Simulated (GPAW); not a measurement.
## Screening of a field by Mo2NO2 MXene monolayer

Aim: the dipole that a field along the normal induces in Mo2NO2 MXene monolayer.

Method: GPAW, PAW setups; layer in a repeated cell with vacuum, relaxation of atoms and in-plane cell, in the first sound run; inputs show where later runs differ, in GPAW 26.7.0.

## Step 1: The structure

The cell holds 5 atoms: 2 O, 2 Mo and 1 N. Its edges and angles: a = 2.953 Å, b = 2.953 Å, c = 20.592 Å, α = 90.0°, β = 90.0°, γ = 120.0°. Vacuum lies along c.

Structure file:

```cif
data_structure
_symmetry_space_group_name_H-M 'P 1'
_symmetry_Int_Tables_number 1
_cell_length_a 2.9532
_cell_length_b 2.9532
_cell_length_c 20.5923
_cell_angle_alpha 90.000
_cell_angle_beta 90.000
_cell_angle_gamma 120.000
_cell_volume 155.54
loop_
_atom_site_label
_atom_site_type_symbol
_atom_site_fract_x
_atom_site_fract_y
_atom_site_fract_z
_atom_site_occupancy
O1 O 0.33333 0.66667 0.38849 1
Mo2 Mo 0.66667 0.33333 0.44341 1
N3 N 0.00000 0.00000 0.50000 1
Mo4 Mo 0.33333 0.66667 0.55659 1
O5 O 0.66667 0.33333 0.61151 1
```

## Step 2: Relaxation

The atoms are relaxed first, since the surface dipole, and with it the work function, follows the positions of the outer layers.

The input, run.py:

```python
import json
import numpy as np
from ase import Atoms
from ase.filters import FrechetCellFilter
from ase.optimize import BFGS
from gpaw import GPAW, PW

slab = Atoms(
    ['O', 'Mo', 'N', 'Mo', 'O'],
    positions=[
        [-0.00000, 1.70505, 8.00000],
        [1.47662, 0.85253, 9.13089],
        [0.00000, 0.00000, 10.29616],
        [-0.00000, 1.70505, 11.46143],
        [1.47662, 0.85253, 12.59232]],
    cell=[[2.95324, 0.0, 0.0], [-1.47662, 2.55758, 0.0], [0.0, 0.0, 20.5923]],
    pbc=[True, True, True])

slab.calc = GPAW(mode=PW(600), xc='PBE', kpts={'size': (12, 12, 1), 'gamma': True},
                 occupations={'name': 'fermi-dirac', 'width': 0.05}, nbands='160%',
                 convergence={'density': 1e-05}, maxiter=200,
                 symmetry={'tolerance': 1e-3}, txt='slab.txt')
result = {}
# The in-plane cell is free; stress needs a cell that repeats along all three vectors
path = []
opt = BFGS(FrechetCellFilter(slab, mask=[1, 1, 0, 0, 0, 1]), maxstep=0.2)
opt.attach(lambda: path.append((slab.get_potential_energy(), slab.positions.tolist(), slab.get_forces().tolist())))
result['relaxed'] = bool(opt.run(fmax=0.02, steps=45))
result['path'] = path
result['cell'] = slab.cell.tolist()
print('in-plane lattice', slab.cell.cellpar().round(4)[[0, 1, 5]])
energy = slab.get_potential_energy()
fermi = slab.calc.get_fermi_level()
v = slab.calc.get_electrostatic_potential().mean((0, 1)) - fermi
n = slab.calc.get_pseudo_density().mean((0, 1))
L = slab.cell[2, 2]
z = np.arange(len(v)) * L / len(v)
low, high = slab.positions[:, 2].min(), slab.positions[:, 2].max()
below, above = np.interp([low - 5.8, high + 5.8], z, v)
slopes = [np.interp(x, z, np.gradient(v, z)) for x in (low - 5.8, high + 5.8)]
eps = np.array([[slab.calc.get_eigenvalues(k, s) for k in range(len(slab.calc.get_ibz_k_points()))]
                for s in range(slab.calc.get_number_of_spins())]) - fermi
top, bottom = eps[eps < 0].max(), eps[eps > 0].min()
dipole = slab.get_dipole_moment()[2]
print(f'energy {energy:.4f} eV, Fermi level {fermi:.4f} eV, dipole {dipole:.5f} e A')
print(f'potential 5.8 A off the faces, from the Fermi level: lower {below:.4f} eV, upper {above:.4f} eV')
print(f'slope of the potential there: lower {slopes[0]:.5f}, upper {slopes[1]:.5f} eV/A')
print(f'nearest levels on the mesh: {top:.4f} and {bottom:.4f} eV')
print('magnetic moment', round(slab.get_magnetic_moment(), 3))
result.update(energy=energy, fermi=fermi, dipole=dipole, below=below, above=above, slopes=slopes, edges=[top, bottom],
              z=z.tolist(), v=v.tolist(), n=n.tolist(), positions=slab.positions.tolist(),
              forces=slab.get_forces(apply_constraint=False).tolist(), moments=slab.get_magnetic_moments().tolist())
json.dump(result, open('result.json', 'w'))
```

Run with:

```
> OMP_NUM_THREADS=1 OPENBLAS_NUM_THREADS=1 python run.py
```

Output:

```text
Step          Energy          fmax
BFGS:    0      -45.582986        1.193368
BFGS:    1      -45.659789        0.929012
BFGS:    2      -45.792537        0.356084
BFGS:    3      -45.809526        0.222183
BFGS:    4      -45.814629        0.094592
BFGS:    5      -45.814463        0.069609
BFGS:    6      -45.812858        0.121962
BFGS:    7      -45.805816        0.365577
BFGS:    8      -45.733649        2.915582
BFGS:    9      -45.612151        3.460834
BFGS:   10      -45.826158        2.428586
BFGS:   11      -45.943986        0.988262
BFGS:   12      -45.975113        0.493645
BFGS:   13      -45.948287        0.309417
BFGS:   14      -45.979772        0.082929
BFGS:   15      -45.974385        0.010835
in-plane lattice [  2.8135   2.8135 120.    ]
energy -45.9609 eV, Fermi level -0.4143 eV, dipole 0.00033 e A
potential 5.8 A off the faces, from the Fermi level: lower 7.0040 eV, upper 7.0025 eV
slope of the potential there: lower 0.00008, upper 0.00072 eV/A
nearest levels on the mesh: -0.0179 and 0.0070 eV
magnetic moment 0.0
```

Run time: 24 min. Hardware: 1 thread of Arm Neoverse V1, shared host; peak memory 0.41 GiB.

This run has no spin polarisation, although Mo can carry a moment.

This step gave:

```
dipole along the normal                    : 3.29e-4 e·Å
levels nearest the Fermi level on the mesh : -0.01787, 0.007029 eV from the Fermi level
```

The electrostatic potential energy of an electron (without an applied field's), less the Fermi level, planar mean oscillates, so the rows of the table below give means over windows of 1.8 Å about each position, cut where the curve ends. Its maxima inside the range that stand out by 2 % of the span (Å: eV): 8.0: -8.67, 9.8: -5.96, 10.8: -5.96, 12.6: -8.68. Its minima: 7.6: -12.4, 8.8: -30.5, 10.3: -14.8, 11.8: -30.5, 13.0: -12.4.

Electrostatic potential energy of an electron (without an applied field's), less the Fermi level, planar mean against z; means over each step:

| z (Å) | electrostatic potential energy of an electron (without an applied field's), less the Fermi level, planar mean (eV) |
| --- | --- |
| 0.90 | 7.00 |
| 2.70 | 7.00 |
| 4.50 | 7.00 |
| 6.30 | 6.02 |
| 8.10 | -15.4 |
| 9.90 | -12.0 |
| 11.70 | -18.2 |
| 13.50 | -0.770 |
| 15.30 | 6.98 |
| 17.10 | 7.00 |
| 18.90 | 7.00 |

The pseudo valence density, planar mean oscillates, so the rows of the table below give means over windows of 1 Å about each position, cut where the curve ends. Its maxima inside the range that stand out by 2 % of the span (Å: e/Å³): 7.6: 1.06, 8.8: 1.98, 10.3: 0.813, 11.8: 1.98, 13.0: 1.06. Its minima: 8.1: 0.767, 9.6: 0.539, 11.0: 0.539, 12.5: 0.767.

The pseudo valence density, planar mean by z; means over each step:

| z (Å) | pseudo valence density, planar mean (e/Å³) |
| --- | --- |
| 4 | 8.0e-6 |
| 5 | 2.3e-4 |
| 6 | 0.00962 |
| 7 | 0.383 |
| 8 | 0.943 |
| 9 | 1.42 |
| 10 | 0.692 |
| 11 | 0.755 |
| 12 | 1.41 |
| 13 | 0.848 |
| 14 | 0.103 |
| 15 | 0.00208 |
| 16 | 5.7e-5 |

The relaxation lowered the energy of the cell by 0.394 eV (energies extrapolated to zero smearing; the optimiser's log prints free energies). The largest force left on a free atom is 0.011 eV/Å.

## Step 3: Plane waves, PBE

With the geometry fixed, the planar mean of the potential gives the vacuum level on each side.

This step: GPAW, PAW setups; slab in vacuum (GPAW 26.7.0).

The cell differs from the one that the last finished run ended in (c 20.592 → 21.392 Å).

Changes to run.py since step 2:

```diff
@@ -3,4 +3,2 @@
 from ase import Atoms
-from ase.filters import FrechetCellFilter
-from ase.optimize import BFGS
 from gpaw import GPAW, PW
@@ -10,23 +8,16 @@
     positions=[
-        [-0.00000, 1.70505, 8.00000],
-        [1.47662, 0.85253, 9.13089],
-        [0.00000, 0.00000, 10.29616],
-        [-0.00000, 1.70505, 11.46143],
-        [1.47662, 0.85253, 12.59232]],
-    cell=[[2.95324, 0.0, 0.0], [-1.47662, 2.55758, 0.0], [0.0, 0.0, 20.5923]],
-    pbc=[True, True, True])
+        [-0.00000, 1.62434, 8.00000],
+        [1.40673, 0.81218, 9.23244],
+        [0.00000, 0.00000, 10.69614],
+        [-0.00000, 1.62434, 12.15984],
+        [1.40673, 0.81218, 13.39228]],
+    cell=[[2.81345, -0.0, 0.0], [-1.40673, 2.43652, 0.0], [0.0, 0.0, 21.3923]],
+    pbc=[True, True, False])
 
-slab.calc = GPAW(mode=PW(600), xc='PBE', kpts={'size': (12, 12, 1), 'gamma': True},
+slab.calc = GPAW(mode=PW(500), xc='PBE', kpts={'size': (12, 12, 1), 'gamma': True},
                  occupations={'name': 'fermi-dirac', 'width': 0.05}, nbands='160%',
                  convergence={'density': 1e-05}, maxiter=200,
+                 poissonsolver={'dipolelayer': 'xy'},
                  symmetry={'tolerance': 1e-3}, txt='slab.txt')
 result = {}
-# The in-plane cell is free; stress needs a cell that repeats along all three vectors
-path = []
-opt = BFGS(FrechetCellFilter(slab, mask=[1, 1, 0, 0, 0, 1]), maxstep=0.2)
-opt.attach(lambda: path.append((slab.get_potential_energy(), slab.positions.tolist(), slab.get_forces().tolist())))
-result['relaxed'] = bool(opt.run(fmax=0.02, steps=45))
-result['path'] = path
-result['cell'] = slab.cell.tolist()
-print('in-plane lattice', slab.cell.cellpar().round(4)[[0, 1, 5]])
 energy = slab.get_potential_energy()
```

Output:

```text
energy -44.8554 eV, Fermi level -0.6469 eV, dipole -0.00033 e A
potential 5.8 A off the faces, from the Fermi level: lower 6.9886 eV, upper 6.9968 eV
slope of the potential there: lower 0.00084, upper -0.00084 eV/A
nearest levels on the mesh: -0.0191 and 0.0079 eV
magnetic moment 0.0
```

It took 52 s on 1 thread; peak memory 0.22 GiB.

This step gave:

| Quantity | Value |
| --- | --- |
| dipole along the normal | -3.32e-4 e·Å |
| levels nearest the Fermi level on the mesh | -0.01912, 0.007873 eV from the Fermi level |
| upper work function | 6.997 eV |
| lower work function | 6.989 eV |

The electrostatic potential energy of an electron (without an applied field's), less the Fermi level, planar mean oscillates, so the rows of the table below give means over windows of 1.81 Å about each position, cut where the curve ends. Its maxima inside the range that stand out by 2 % of the span (Å: eV): 8.4: -8.70, 10.2: -6.01, 11.2: -6.01, 13.0: -8.69. Its minima: 8.0: -12.4, 9.3: -30.4, 10.7: -14.8, 12.1: -30.4, 13.4: -12.4.

Table of electrostatic potential energy of an electron (without an applied field's), less the Fermi level, planar mean by z; means over each step:

| z (Å) | electrostatic potential energy of an electron (without an applied field's), less the Fermi level, planar mean (eV) |
| --- | --- |
| 0.91 | 6.99 |
| 2.71 | 6.99 |
| 4.52 | 6.99 |
| 6.33 | 6.74 |
| 8.14 | -9.01 |
| 9.95 | -16.1 |
| 11.76 | -17.6 |
| 13.57 | -4.00 |
| 15.38 | 6.92 |
| 17.20 | 6.99 |
| 19.00 | 7.00 |
| 20.81 | 7.00 |

Table of pseudo valence density, planar mean by z:

| z (Å) | pseudo valence density, planar mean (e/Å³) |
| --- | --- |
| 0.00 | 0 |
| 0.57 | 0 |
| 1.15 | 0 |
| 1.72 | 0 |
| 2.29 | 0 |
| 2.87 | 0 |
| 3.44 | 2.0e-6 |
| 4.01 | 2.4e-6 |
| 4.58 | 1.0e-5 |
| 5.16 | 5.8e-5 |
| 5.73 | 4.3e-4 |
| 6.30 | 0.00352 |
| 6.88 | 0.0328 |
| 7.45 | 0.324 |
| 8.02 | 1.08 |
| 8.60 | 0.751 |
| 9.17 | 2.00 |
| 9.74 | 0.783 |
| 10.31 | 0.659 |
| 10.89 | 0.776 |
| 11.46 | 0.565 |
| 12.03 | 1.89 |
| 12.61 | 0.978 |
| 13.18 | 0.976 |
| 13.75 | 0.619 |
| 14.33 | 0.0716 |
| 14.90 | 0.00747 |
| 15.47 | 8.8e-4 |
| 16.04 | 1.2e-4 |
| 16.62 | 1.8e-5 |
| 17.19 | 4.4e-6 |
| 17.76 | 0 |
| 18.34 | 0 |
| 18.91 | 0 |
| 19.48 | 0 |
| 20.06 | 0 |
| 20.63 | 0 |
| 21.20 | 0 |

The potential is flat to 8.4e-4 eV/Å where it is read, so the vacuum is wide enough.

## Step 4: In a field

A uniform field along the normal polarises the slab; the atoms stay fixed, so this is the electronic response alone.

Changes to run.py since step 3:

```diff
@@ -4,2 +4,3 @@
 from gpaw import GPAW, PW
+from gpaw.external import ConstantElectricField
 
@@ -20,2 +21,3 @@
                  poissonsolver={'dipolelayer': 'xy'},
+                 external=ConstantElectricField(-0.2, [0, 0, 1]),
                  symmetry={'tolerance': 1e-3}, txt='slab.txt')
```

Output:

```text
energy -44.8604 eV, Fermi level -0.6476 eV, dipole -0.04909 e A
potential 5.8 A off the faces, from the Fermi level: lower 6.3458 eV, upper 7.6417 eV
slope of the potential there: lower 0.00083, upper -0.00083 eV/A
nearest levels on the mesh: -0.0190 and 0.0078 eV
magnetic moment 0.0
```

Elapsed: 3.9 min, on 1 thread; peak memory 0.45 GiB.

Numbers from this step:

```yaml
dipole_along_the_normal: -0.04909 e·Å
levels_nearest_the_fermi_level_on_the_mesh: -0.01896, 0.007812 eV from the Fermi level
potential_below_the_slab_the_applied_field_s_own_ramp_left_out: 6.346 eV from the Fermi level
potential_above_the_slab_the_applied_field_s_own_ramp_left_out: 7.642 eV from the Fermi level
```

The electrostatic potential energy of an electron (without an applied field's), less the Fermi level, planar mean oscillates, so the rows of the table below give means over windows of 1.81 Å about each position, cut where the curve ends. Its maxima inside the range that stand out by 2 % of the span (Å: eV): 8.4: -9.14, 10.2: -6.11, 11.2: -5.92, 13.0: -8.24. Its minima: 8.0: -12.9, 9.3: -30.7, 10.7: -14.8, 12.1: -30.1, 13.4: -11.9.

The electrostatic potential energy of an electron (without an applied field's), less the Fermi level, planar mean by z; means over each step:

| z (Å) | electrostatic potential energy of an electron (without an applied field's), less the Fermi level, planar mean (eV) |
| --- | --- |
| 0.91 | 6.41 |
| 2.71 | 6.35 |
| 4.52 | 6.34 |
| 6.33 | 6.10 |
| 8.14 | -9.49 |
| 9.95 | -16.3 |
| 11.76 | -17.4 |
| 13.57 | -3.47 |
| 15.38 | 7.56 |
| 17.20 | 7.64 |
| 19.00 | 7.64 |
| 20.81 | 7.59 |

Force by atom:

| atom | x (eV/Å) | y (eV/Å) | z (eV/Å) | size |
| --- | --- | --- | --- | --- |
| O1 | -0.0002 | 0.0003 | 0.0920 | 0.0920 |
| Mo2 | 0.0001 | -0.0002 | -0.0711 | 0.0711 |
| N3 | 0.0000 | 0.0000 | -0.0121 | 0.0121 |
| Mo4 | -0.0002 | 0.0003 | -0.0200 | 0.0200 |
| O5 | 0.0001 | -0.0003 | 0.0091 | 0.0091 |

The dipole is now -0.0491 e Å, against -3.3e-4 in the run without a field.

## Step 5: Field on

Changes to run.py since step 4:

```diff
@@ -21,3 +21,3 @@
                  poissonsolver={'dipolelayer': 'xy'},
-                 external=ConstantElectricField(-0.2, [0, 0, 1]),
+                 external=ConstantElectricField(-0.1, [0, 0, 1]),
                  symmetry={'tolerance': 1e-3}, txt='slab.txt')
```

Output:

```text
energy -44.8568 eV, Fermi level -0.6470 eV, dipole -0.02454 e A
potential 5.8 A off the faces, from the Fermi level: lower 6.6691 eV, upper 7.3168 eV
slope of the potential there: lower 0.00083, upper -0.00083 eV/A
nearest levels on the mesh: -0.0190 and 0.0078 eV
magnetic moment 0.0
```

It took 4.2 min on 1 thread; peak memory 0.45 GiB.

Numbers from this step:

```yaml
dipole_along_the_normal: -0.02454 e·Å
levels_nearest_the_fermi_level_on_the_mesh: -0.01901, 0.007795 eV from the Fermi level
potential_below_the_slab_the_applied_field_s_own_ramp_left_out: 6.669 eV from the Fermi level
potential_above_the_slab_the_applied_field_s_own_ramp_left_out: 7.317 eV from the Fermi level
```

The electrostatic potential energy of an electron (without an applied field's), less the Fermi level, planar mean oscillates, so the rows of the table below give means over windows of 1.81 Å about each position, cut where the curve ends. Its maxima inside the range that stand out by 2 % of the span (Å: eV): 8.4: -8.92, 10.2: -6.06, 11.2: -5.97, 13.0: -8.47. Its minima: 8.0: -12.6, 9.3: -30.6, 10.7: -14.8, 12.1: -30.3, 13.4: -12.1.

Table of electrostatic potential energy of an electron (without an applied field's), less the Fermi level, planar mean by z; means over each step:

| z (Å) | electrostatic potential energy of an electron (without an applied field's), less the Fermi level, planar mean (eV) |
| --- | --- |
| 0.91 | 6.70 |
| 2.71 | 6.67 |
| 4.52 | 6.67 |
| 6.33 | 6.42 |
| 8.14 | -9.25 |
| 9.95 | -16.2 |
| 11.76 | -17.5 |
| 13.57 | -3.74 |
| 15.38 | 7.24 |
| 17.20 | 7.31 |
| 19.00 | 7.32 |
| 20.81 | 7.29 |

Force by atom:

| atom | x (eV/Å) | y (eV/Å) | z (eV/Å) | size |
| --- | --- | --- | --- | --- |
| O1 | -0.0002 | 0.0003 | 0.0673 | 0.0673 |
| Mo2 | 0.0001 | -0.0002 | -0.0485 | 0.0485 |
| N3 | 0.0000 | 0.0000 | -0.0063 | 0.0063 |
| Mo4 | -0.0002 | 0.0003 | 0.0022 | 0.0023 |
| O5 | 0.0001 | -0.0003 | -0.0166 | 0.0166 |

The dipole is now -0.0245 e Å, against -3.3e-4 in the run without a field.

## Step 6: Field on

Changes to run.py since step 5:

```diff
@@ -21,3 +21,3 @@
                  poissonsolver={'dipolelayer': 'xy'},
-                 external=ConstantElectricField(-0.1, [0, 0, 1]),
+                 external=ConstantElectricField(-0.05, [0, 0, 1]),
                  symmetry={'tolerance': 1e-3}, txt='slab.txt')
```

Output:

```text
energy -44.8558 eV, Fermi level -0.6470 eV, dipole -0.01229 e A
potential 5.8 A off the faces, from the Fermi level: lower 6.8307 eV, upper 7.1550 eV
slope of the potential there: lower 0.00083, upper -0.00083 eV/A
nearest levels on the mesh: -0.0190 and 0.0078 eV
magnetic moment 0.0
```

Wall time 3.7 min (1 thread); peak memory 0.45 GiB.

## Step 7: In a field

Changes to run.py since step 6:

```diff
@@ -21,3 +21,3 @@
                  poissonsolver={'dipolelayer': 'xy'},
-                 external=ConstantElectricField(-0.05, [0, 0, 1]),
+                 external=ConstantElectricField(0.05, [0, 0, 1]),
                  symmetry={'tolerance': 1e-3}, txt='slab.txt')
```

Output:

```text
energy -44.8558 eV, Fermi level -0.6470 eV, dipole 0.01229 e A
potential 5.8 A off the faces, from the Fermi level: lower 7.1550 eV, upper 6.8307 eV
slope of the potential there: lower 0.00083, upper -0.00083 eV/A
nearest levels on the mesh: -0.0190 and 0.0078 eV
magnetic moment 0.0
```

It took 3.7 min on 1 thread; peak memory 0.45 GiB.

Table of electrostatic potential energy of an electron (without an applied field's), less the Fermi level, planar mean by z:

| z (Å) | electrostatic potential energy of an electron (without an applied field's), less the Fermi level, planar mean (eV) |
| --- | --- |
| 0.0 | 6.99 |
| 0.5 | 7.16 |
| 1.0 | 7.16 |
| 1.5 | 7.16 |
| 2.0 | 7.16 |
| 2.5 | 7.15 |
| 3.0 | 7.15 |
| 3.5 | 7.15 |
| 4.0 | 7.15 |
| 4.5 | 7.15 |
| 5.0 | 7.15 |
| 5.5 | 7.15 |
| 6.0 | 7.13 |
| 6.5 | 7.05 |
| 7.0 | 6.48 |
| 7.5 | 2.45 |
| 8.0 | -11.9 |
| 8.5 | -9.37 |
| 9.0 | -25.9 |
| 9.5 | -24.7 |
| 10.0 | -7.85 |
| 10.5 | -11.0 |
| 11.0 | -8.23 |
| 11.5 | -10.4 |
| 12.0 | -28.3 |
| 12.5 | -22.0 |
| 13.0 | -8.86 |
| 13.5 | -9.90 |
| 14.0 | 3.77 |
| 14.5 | 6.39 |
| 15.0 | 6.76 |
| 15.5 | 6.81 |
| 16.0 | 6.82 |
| 16.5 | 6.83 |
| 17.0 | 6.83 |
| 17.5 | 6.83 |
| 18.0 | 6.83 |
| 18.5 | 6.83 |
| 19.0 | 6.83 |
| 19.5 | 6.83 |
| 20.0 | 6.83 |
| 20.5 | 6.83 |
| 21.0 | 6.84 |

## Step 8: Field on

Changes to run.py since step 7:

```diff
@@ -21,3 +21,3 @@
                  poissonsolver={'dipolelayer': 'xy'},
-                 external=ConstantElectricField(0.05, [0, 0, 1]),
+                 external=ConstantElectricField(0.1, [0, 0, 1]),
                  symmetry={'tolerance': 1e-3}, txt='slab.txt')
```

Output:

```text
energy -44.8568 eV, Fermi level -0.6470 eV, dipole 0.02454 e A
potential 5.8 A off the faces, from the Fermi level: lower 7.3168 eV, upper 6.6691 eV
slope of the potential there: lower 0.00083, upper -0.00083 eV/A
nearest levels on the mesh: -0.0190 and 0.0078 eV
magnetic moment 0.0
```

It took 4.2 min on 1 thread; peak memory 0.45 GiB.

The dipole is now 0.0245 e Å, against -3.3e-4 in the run without a field.

(Continued in part 2 of 2.)

[Logs are printed without paths, hosts, clocks, repeated set-up lines and the standing remarks that a program may print on its own settings, such as how far it seeks lower states.]

[Hosts, paths, dates, database ids (printed as entryN), source tags and the programs' standing remarks are cut or masked in the printed files.]
